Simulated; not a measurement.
# Na on a BP sheet in every 18 sites: bands and core levels, part 4 of 5

Aim: core-level components, unfolded bands and work function of Na on a BP sheet in every 18 sites.

DFT, PBE, plane-wave PAW, default files, scalar-relativistic (the session's first sound run).

So far, work function, upper face (eV): step 3 (relaxation) 1.95. Also gap on the path (eV): step 2 (the plain sheet) 0.894.

In doubt: the core-hole state may not be the lowest (step 5), which bears on core levels.

### Step 4. Bands, DOS and potential (continued)

The intensity has structure finer than the step of the table below, so its rows give means over 1 eV, whole bins alone (the curve runs from -28.5 to 1.38 eV). Peaks (eV: height): P K-beta -4.6: 99.9; P K-beta, E along x -8.9: 69.0, -4.9: 95.2; P K-beta, E along y -8.9: 68.9, -4.9: 95.2; P K-beta, E along z -2.5: 188; P L2,3 -12.2: 99.9.

Shapes are the site's partial DOS without matrix elements, which overweights lines from ligand s bands. Table of intensity by emission energy less the core level's binding energy, zero at the Fermi level; means over each step; 7 of 9 lines; values in % of the unpolarised maximum:

| emission energy less the core level's binding energy (eV) | P K-beta | P K-beta, E along x | P K-beta, E along y | P K-beta, E along z | P L2,3 | B K | B K, E along x |
| --- | --- | --- | --- | --- | --- | --- | --- |
| -28 | 0.181 | 0.200 | 0.200 | 0.144 | 0.173 | 0.0908 | 0.116 |
| -27 | 0.212 | 0.230 | 0.230 | 0.176 | 0.204 | 0.121 | 0.144 |
| -26 | 0.232 | 0.254 | 0.254 | 0.187 | 0.235 | 0.130 | 0.159 |
| -25 | 0.245 | 0.276 | 0.276 | 0.181 | 0.271 | 0.127 | 0.166 |
| -24 | 0.270 | 0.310 | 0.310 | 0.190 | 0.322 | 0.140 | 0.188 |
| -23 | 0.305 | 0.354 | 0.354 | 0.207 | 0.391 | 0.162 | 0.220 |
| -22 | 0.350 | 0.411 | 0.411 | 0.229 | 0.487 | 0.192 | 0.263 |
| -21 | 0.408 | 0.485 | 0.485 | 0.255 | 0.623 | 0.233 | 0.322 |
| -20 | 0.485 | 0.584 | 0.584 | 0.287 | 0.828 | 0.291 | 0.405 |
| -19 | 0.590 | 0.723 | 0.723 | 0.325 | 1.16 | 0.378 | 0.531 |
| -18 | 0.746 | 0.933 | 0.932 | 0.373 | 1.76 | 0.519 | 0.738 |
| -17 | 1.01 | 1.29 | 1.29 | 0.432 | 3.08 | 0.784 | 1.13 |
| -16 | 1.56 | 2.09 | 2.09 | 0.512 | 7.51 | 1.45 | 2.12 |
| -15 | 3.29 | 4.62 | 4.62 | 0.633 | 32.9 | 4.49 | 6.66 |
| -14 | 6.69 | 9.65 | 9.65 | 0.781 | 66.0 | 13.2 | 19.7 |
| -13 | 8.77 | 12.7 | 12.7 | 0.944 | 82.2 | 24.4 | 36.5 |
| -12 | 7.79 | 11.1 | 11.1 | 1.15 | 88.7 | 31.1 | 46.5 |
| -11 | 7.26 | 10.2 | 10.2 | 1.45 | 26.4 | 10.5 | 15.6 |
| -10 | 18.5 | 26.8 | 26.7 | 1.96 | 7.25 | 5.95 | 8.70 |
| -9 | 43.6 | 63.9 | 63.9 | 2.85 | 10.4 | 14.7 | 21.7 |
| -8 | 40.9 | 59.1 | 59.1 | 4.59 | 12.1 | 18.5 | 27.2 |
| -7 | 46.3 | 64.9 | 64.9 | 9.15 | 10.5 | 32.3 | 47.1 |
| -6 | 62.0 | 77.0 | 77.0 | 32.0 | 9.01 | 49.8 | 66.3 |
| -5 | 93.1 | 91.8 | 91.8 | 95.9 | 6.54 | 90.4 | 96.8 |
| -4 | 92.0 | 70.0 | 70.0 | 136 | 3.20 | 84.2 | 76.4 |
| -3 | 80.3 | 35.0 | 35.1 | 171 | 1.20 | 62.6 | 39.2 |
| -2 | 57.5 | 9.49 | 9.53 | 153 | 0.568 | 29.0 | 4.69 |
| -1 | 18.4 | 3.96 | 3.97 | 47.1 | 0.370 | 5.70 | 1.53 |
| 0 | 7.43 | 2.40 | 2.40 | 17.0 | 0.297 | 14.2 | 0.951 |

Recipe: projected DOS times atomic cross section and asymmetry factor (unpolarised light, 90° from the beam), occupied states only, Fermi edge at 77 K, a Lorentzian width of 0.1 eV growing by 0.05 eV per eV of binding energy, and a resolution of 0.1 eV. Each atom is damped by exp[−depth/(λ cos θ)], θ = 0° from the normal, λ from the universal curve. Curves are cut 10 eV under the photon energy, above any shell that the free atom's threshold puts out of reach, or at the lower edge of the window: 11.2 eV at 21.2 eV, 28.6 eV at 60 eV, 28.6 eV at 400 eV, 28.6 eV at 1486.7 eV and 28.6 eV at 5950 eV. A star in tables and legends marks shells that hold the states left over by the projection (0.9 % of the filled ones), a stand-in for orbitals that the files don't project on. Matrix elements of the solid and inelastic losses aren't modelled, nor non-dipole terms, which matter above 3 keV.

Share of each shell in the spectrum's area (%), by photon energy:

| shell | 21.2 eV | 60 eV | 400 eV | 1486.7 eV | 5950 eV |
| --- | --- | --- | --- | --- | --- |
| B 2s | 7.9 | 12.5 | 8.4 | 7.8 | 5.5 |
| B 2p | 67.7 | 15.6 | 1.3 | 0.3 | 0.1 |
| P 3s | 0.2 | 9.7 | 21.9 | 50.4 | 79.6 |
| P 3p | 24.1 | 24.3 | 37.1 | 27.5 | 10.8 |
| Na 2p | 0.0 | 37.6 | 31.2 | 13.9 | 3.9 |

States with weight above 0.08 nearest the zero at K of the zone, within the window kept, -9.5 to 2.1 eV (levels that the program groups as degenerate share a row):

| E (eV) | weight, total | spin |
| --- | --- | --- |
| -7.42 | 0.50 | down |
| -7.42 | 0.50 | up |
| -1.30 | 0.49 | down |
| -1.30 | 0.49 | down |
| -1.30 | 0.49 | up |
| -1.30 | 0.49 | up |
| -0.37 | 0.49 | down |
| -0.37 | 0.49 | down |
| -0.37 | 0.49 | up |
| -0.37 | 0.49 | up |

States with weight above 0.08 nearest the zero at Γ of the zone, within the window kept, -9.5 to 2.1 eV (levels that the program groups as degenerate share a row):

| E (eV) | weight, total | spin |
| --- | --- | --- |
| -5.48 | 0.96 | down |
| -5.48 | 0.96 | up |
| -2.79 | 0.99 | down |
| -2.79 | 0.99 | up |
| -2.78 | 0.99 | down |
| -2.78 | 0.99 | up |
| 0.72 | 0.67 | down |
| 0.72 | 0.67 | up |

States with weight above 0.08 nearest the zero at M of the zone, within the window kept, -9.5 to 2.1 eV (levels that the program groups as degenerate share a row):

| E (eV) | weight, total | spin |
| --- | --- | --- |
| -4.79 | 0.98 | down |
| -4.79 | 0.98 | up |
| -2.66 | 0.18 | down |
| -2.66 | 0.18 | up |
| -2.27 | 0.81 | down |
| -2.27 | 0.81 | up |
| 0.16 | 0.96 | down |
| 0.16 | 0.96 | up |
| 1.65 | 0.99 | down |
| 1.65 | 0.99 | up |

The largest force component on a free atom is 0.070 eV/Å, so the geometry isn't quite at rest for these settings. The work function differs by 0.11 eV from that of the relaxation's coarser mesh, a measure of the mesh error. The starting moments died away, so the state found is non-magnetic. At the Fermi level the DOS is 4.13 states/eV a cell, and on the broadened curves B 2p holds 69 % of the total there.

### Step 5. Core levels by total-energy differences

XPS shifts tell sites apart. Each chosen atom gets a core hole in a self-consistent pass of its own.

The input, input.yaml:

```yaml
crystal:
  lattice:
    - [9.63, 0.0, 0.0]
    - [-4.815, 8.3398246384, 0.0]
    - [0.0, 0.0, 16.1467536359]
  atoms:
    - { symbol: Na_h, position: [-0.0007297864, 0.6669808545, 0.5681409143], spin: 0.3 }
    - { symbol: P, position: [0.5547092829, 0.7778257428, 0.4374701614] }
    - { symbol: P_h, position: [0.8873796231, 0.4432070439, 0.4294260634], spin: 0.3 }
    - { symbol: P, position: [0.887452665, 0.7787589107, 0.4292025016], spin: 0.3 }
    - { symbol: B, position: [0.4436724988, 0.2224566685, 0.4379156819] }
    - { symbol: B_h, position: [0.7765704016, 0.5555399374, 0.4331852441], spin: 0.3 }
    - { symbol: P, position: [0.8881710445, 0.1113294931, 0.4375692931] }
    - { symbol: P_h, position: [0.2217111544, 0.1117957635, 0.4381478035] }
    - { symbol: P, position: [0.5543687946, 0.444441273, 0.4380466659], spin: 0.3 }
    - { symbol: B, position: [0.4435600184, 0.5555231782, 0.4377103652] }
    - { symbol: B_h, position: [0.1104507996, 0.2224330474, 0.4378210335] }
    - { symbol: B, position: [0.4445899989, 0.8894383054, 0.4370444692] }
    - { symbol: B, position: [0.1106171394, 0.8895479145, 0.4332693622] }
    - { symbol: P, position: [0.5547413409, 0.1113187423, 0.4376555138] }
    - { symbol: P, position: [0.2228684169, 0.7786608724, 0.4293617977] }
    - { symbol: P, position: [0.2216318181, 0.4444112207, 0.4379708857] }
    - { symbol: B, position: [0.1105769208, 0.5554579621, 0.4330933513] }
    - { symbol: B, position: [0.7765548013, 0.2214413994, 0.4370477513] }
    - { symbol: B_h, position: [0.7765116722, 0.8894768253, 0.4369373278] }
magnetization:
  spin_polarized: true
kpoints:
  mp_grid: { grid: [6, 6, 1] }
scf:
  occupations: { method: fermi_dirac, width: 0.03 }
  n_extra_bands: 15
hamiltonian:
  xc: pbe
  pseudopotentials: { kind: paw }
output:
  forces: true
  write_potential: true
  volumetric_format: []
  core_levels:
    shells: { B_h: "1s", Na_h: "1s", P_h: "2p" }
    counted_from: fermi_level
efield:
  axis: 3
  dipole_correction: true
```

The run is started by

```bash
> dft run input.yaml --threads 8 --pin off --max-ram 12288MiB --backend cpu --events-out ev --progress --plain --runs-dir out
```

Numbers of over 12 decimals in the logs are rounded to 6 here.

The program printed:

```text
[...]
Crystal: 19 atoms, lattice volume = 1296.786 Å³
Basis set: ecut = 420 eV, 25355 PW (Γ), exchange–correlation on 144×144×216 points (8 copies of the dense FFT grid, shifted against one another)
Bands: 56, of which v1, the nominal top of the filled ones, is band 41 counted from 1 (40 counted from 0)
Symmetry: 1 space group operations
k-points: 20 of 36 (time reversal used)
[...]
Starting moments: Σ|m| = 1.5 μB on 5 of 19 sites
[...]
SCF iter   1: F=—  HF=-9700.506890 eV  |F-HF|=—  |Δ(HF+E_count)|=         —  Δρ=1.95e-2 (↑1.90e-2 ↓1.95e-2)  dr2=2.47e1  dr2_m=2.06e-1  M=0.080 μB ∫|m|=0.234 μB  β_m=0.30  ethr=3.10e-3  p=0.000 e·Å  D=1.37e-7 V/Å  ΔV_dip=-0.00 eV  dr2_dipole=1.59e-1  V_vac-E_F(+/−)=6.10/6.10 eV  ⟨swp⟩=12.4  Hψ=14283  notcnv=0  defer=7
[...]
SCF iter  15: F=-9691.526005 eV  HF=-9691.526005 eV  |F-HF|=1.09e-11  |Δ(HF+E_count)|=  6.04e-10  Δρ=3.94e-8 (↑3.70e-8 ↓3.94e-8)  dr2=2.41e-11  dr2_m=1.53e-11  M=0.000 μB ∫|m|=0.000 μB  ethr=1.00e-12  p=0.851 e·Å  D=1.19e-1 V/Å  ΔV_dip=-1.92 eV  dr2_dipole=1.17e-13  V_vac-E_F(+/−)=2.06/3.98 eV  ⟨swp⟩=7.1  Hψ=13350  notcnv=0
SCF 1 converged in 15 iterations: F = -9691.526005 eV  dr2 = 2.41e-11
[...]
── core hole 1/6: 1s of Na_h 0 ──
── 1s of Na_h 0: 1070.863 eV over the cell without the hole, in 17 iterations ──
── core hole 2/6: 2p of P_h 2 ──
── 2p of P_h 2: 130.037 eV over the cell without the hole, in 17 iterations ──
── core hole 3/6: 1s of B_h 5 ──
── 1s of B_h 5: 187.860 eV over the cell without the hole, in 13 iterations ──
── core hole 4/6: 2p of P_h 7 ──
── 2p of P_h 7: 129.889 eV over the cell without the hole, in 18 iterations ──
── core hole 5/6: 1s of B_h 10 ──
── 1s of B_h 10: 187.792 eV over the cell without the hole, in 12 iterations ──
── core hole 6/6: 1s of B_h 18 ──
── 1s of B_h 18: 187.796 eV over the cell without the hole, in 12 iterations ──
SCF converged after 15 iterations
Magnetization: 0.0000 μB (40.5000 up, 40.5000 down)
Absolute magnetization: 0.0000 μB (∫|ρ↑−ρ↓|, with the PAW one-centre terms)
[...]
Per-site moments (μB) at R_I (Å): [(4.452954245162645e-8, 1.180349), (-8.35396586065679e-8, 0.762808), (-5.143404027844121e-7, 0.764600), (-5.146109892855965e-7, 0.764284), (4.627234569790624e-8, 0.763589), (1.236921193443794e-6, 0.765098), (2.08110694215192e-7, 0.762798), (1.7170177591628267e-7, 0.763371), (-4.732549613191491e-7, 0.763347), (5.2793726727323e-8, 0.763347), (-2.185662554868957e-7, 0.763371), (5.852644788292831e-7, 0.762808), (2.8642726365140283e-7, 0.765262), (-7.968825730868414e-8, 0.763095), (-1.8587288916906948e-7, 0.764476), (1.71460441957973e-7, 0.763475), (2.836540292970617e-7, 0.764759), (4.677795969207451e-8, 0.762798), (5.17329631985579e-8, 0.763054)]
Free energy (F): -9691.526005 eV
[...]
Internal energy: -9691.517106 eV  (E = F + TS)
E sigma→0 (E₀):  -9691.521556 eV
Entropy (-TS):   -0.008898 eV (-0.468 meV/atom)
Fermi energy:    -0.737948 eV
Dipole field:    D = 0.118749 V/Å  (p = 0.851016 e·Å, saw-weighted, corrected)
Work function:   Φ+ = 2.0608 eV   Φ− = 3.9782 eV
[...]
--- Forces (eV/Å), atoms counted from 1 ---
  atom   1  Na_h    -0.00069179    -0.00015724    -0.00518060
  atom   2  P        0.00779201    -0.01579486    -0.00200918
  atom   3  P_h      0.00701447     0.02549747    -0.00167000
  atom   4  P        0.03399097    -0.02969166     0.00409998
  atom   5  B        0.03973324    -0.02060368     0.00361512
  atom   6  B_h     -0.00284809     0.00786305    -0.01239003
  atom   7  P        0.01721071    -0.00672268    -0.00276198
  atom   8  P_h      0.00762288    -0.04725752     0.00527487
  atom   9  P        0.03700024     0.00776920     0.00504107
  atom  10  B       -0.00334172     0.06974529     0.00754803
  atom  11  B_h     -0.05672391    -0.02138341     0.00516774
  atom  12  B        0.03464701     0.04174149     0.00299267
  atom  13  B       -0.00572740     0.00723944    -0.01531931
  atom  14  P        0.00181666    -0.00874921    -0.00208934
  atom  15  P       -0.02234140    -0.01943096     0.00011401
  atom  16  P       -0.01998125     0.00465281     0.00448892
  atom  17  B       -0.01516110     0.00983477    -0.00720223
  atom  18  B       -0.01131063    -0.04191035     0.00492023
  atom  19  B_h     -0.04870096     0.03735807     0.00536563
  max |Σ_I F_I| component: 5.59e-6 eV/Å
--- Band table (eV; the first three rows and the last of 40) ---
  k-point 0 ↑: bands = [... 37 lower, -3.5204, -2.0349, -2.0348, -1.1061, -1.1059, -0.0137, 1.1310, 1.2067, ... 11 higher]
  k-point 1 ↑: bands = [... 37 lower, -3.6206, -2.2930, -2.2889, -0.8715, -0.8695, 0.0059, 0.5424, 0.9823, ... 11 higher]
  k-point 2 ↑: bands = [... 37 lower, -3.3041, -2.7592, -2.7554, -0.4571, -0.4458, -0.2369, 0.0756, 0.4897, ... 11 higher]
  k-point 19 ↓: bands = [... 37 lower, -3.2012, -3.1818, -3.0082, -0.5842, -0.0854, -0.0222, 0.0490, 0.0780, ... 11 higher]
--- Core levels from the Fermi level (as output.core_levels.counted_from types it; a hole's nearest image at 9.6 Å) ---
  atom         alike  shell      binding/eV   shift/eV difference/eV images/eV   SCF
  Na_h 0           1     1s        1070.863     +0.000      1070.863         –    17
  P_h 2            1     2p         130.037     +0.000       130.037         –    17
  B_h 5            1     1s         187.860     +0.000       187.860         –    13
  P_h 7            1     2p         129.889     -0.148       129.889         –    18
  B_h 10           1     1s         187.792     -0.069       187.792         –    12
  B_h 18           1     1s         187.796     -0.064       187.796         –    12
  the dataset of Na_h with a 1s hole: scattering error 0.043 eV (0.000 eV in the local channel); free atom: scalar-relativistic, large and small components
  the dataset of P_h with a 2p hole: scattering error 0.002 eV (0.000 eV in the local channel); free atom: scalar-relativistic, large and small components
  the two lines of P_h's 2p: 2p1/2 +0.581 eV and 2p3/2 -0.291 eV off its levels, 1 : 2 in strength
  the dataset of B_h with a 1s hole: scattering error 0.000 eV (0.000 eV in the local channel); free atom: scalar-relativistic, large and small components
  Na_h 0 1s: stability_check_not_made
  P_h 2 2p: stability_check_not_made
  B_h 5 1s: stability_check_not_made
  P_h 7 2p: stability_check_not_made
  B_h 10 1s: stability_check_not_made
  B_h 18 1s: stability_check_not_made
```

The job ended after 9.7 min (8 threads of Arm Neoverse V2, shared host; peak memory 4.6 GiB).

Levels are total-energy differences with one electron taken from the core. The electron goes to the Fermi level, so the difference is a binding energy from E_F. The hole's nearest image is 9.6 Å away.

| atom | region | shell | level (eV) | shift (eV) | potential at nucleus, shift (V) | j lines (eV) | doubts |
| --- | --- | --- | --- | --- | --- | --- | --- |
| Na1 | outermost added atom | 1s | 1070.86 | - | +0.00 | - | stability check not made |
| P3 | 2.9 Å from Na1 | 2p | 130.04 | +0.15 | +0.17 | 130.62 / 129.75 | stability check not made |
| B6 | 2.9 Å from Na1 | 1s | 187.86 | +0.06 | +0.14 | - | stability check not made |
| P8 | 4.3 Å from Na1 | 2p | 129.89 | +0.00 | +0.00 | 130.47 / 129.60 | stability check not made |
| B11 | 5.3 Å from Na1 | 1s | 187.79 | -0.00 | -0.01 | - | stability check not made |
| B19 | 4.3 Å from Na1 | 1s | 187.80 | +0.00 | +0.00 | - | stability check not made |

Levels of p, d and f shells are means over their two j lines, weighted by degeneracy; the splitting comes from the atom's own solve. Shifts count from the last listed atom of each element. A higher potential at the nucleus binds core electrons more tightly, so that column is a rough initial-state shift.

The P 2p lines of the listed atoms alone (other atoms of the cell aren't counted), as Gaussians 0.3 eV wide, no depth weighting. Table of intensity by P 2p level; read off at these points:

P 2p level (eV), intensity (%) and a bar:
```
   129.00          0 
   129.10          0 
   129.20          0 
   129.30          4 #
   129.40         19 ######
   129.50         53 ################
   129.60         90 ###########################
   129.68        100 ##############################
   129.70         98 ##############################
   129.80         71 #####################
   129.90         32 ##########
   130.00          9 ###
   130.10          2 #
   130.20          3 #
   130.30         13 ####
   130.40         32 ##########
   130.50         48 ##############
   130.54         50 ###############
   130.60         47 ##############
   130.70         30 #########
   130.80         12 ####
   130.90          3 #
   131.00          0 
   131.10          0 
   131.20          0
```

The B 1s lines of the listed atoms alone (other atoms of the cell aren't counted), as Gaussians 0.5 eV wide, no depth weighting. The intensity by B 1s level; read off at these points:

B 1s level (eV), intensity (%) and a bar:
```
   186.80          0 
   186.90          0 
   187.00          0 
   187.10          0 
   187.20          2 
   187.30          6 ##
   187.40         15 #####
   187.50         34 ##########
   187.60         60 ##################
   187.70         86 ##########################
   187.80        100 ##############################
   187.82        100 ##############################
   187.90         93 ############################
   188.00         69 #####################
   188.10         42 ############
   188.20         20 ######
   188.30          8 ##
   188.40          2 #
   188.50          1 
   188.60          0 
   188.70          0 
   188.80          0
```

No moment survives the cycle: this start ends non-magnetic.

(Part 4 of 5 ends here.)

[Logs are printed without paths, hosts, clocks, repeated set-up lines and the standing remarks that a program may print on its own settings, such as how far it seeks lower states.]

[Hosts, paths, dates, database ids (printed as entryN), source tags and the programs' standing remarks are cut or masked in the printed files.]

[Maps of the electrostatic potential energy from the program leave out the sawtooth potential of an applied field or a dipole correction, so their vacuum need not be flat; work functions include it.]
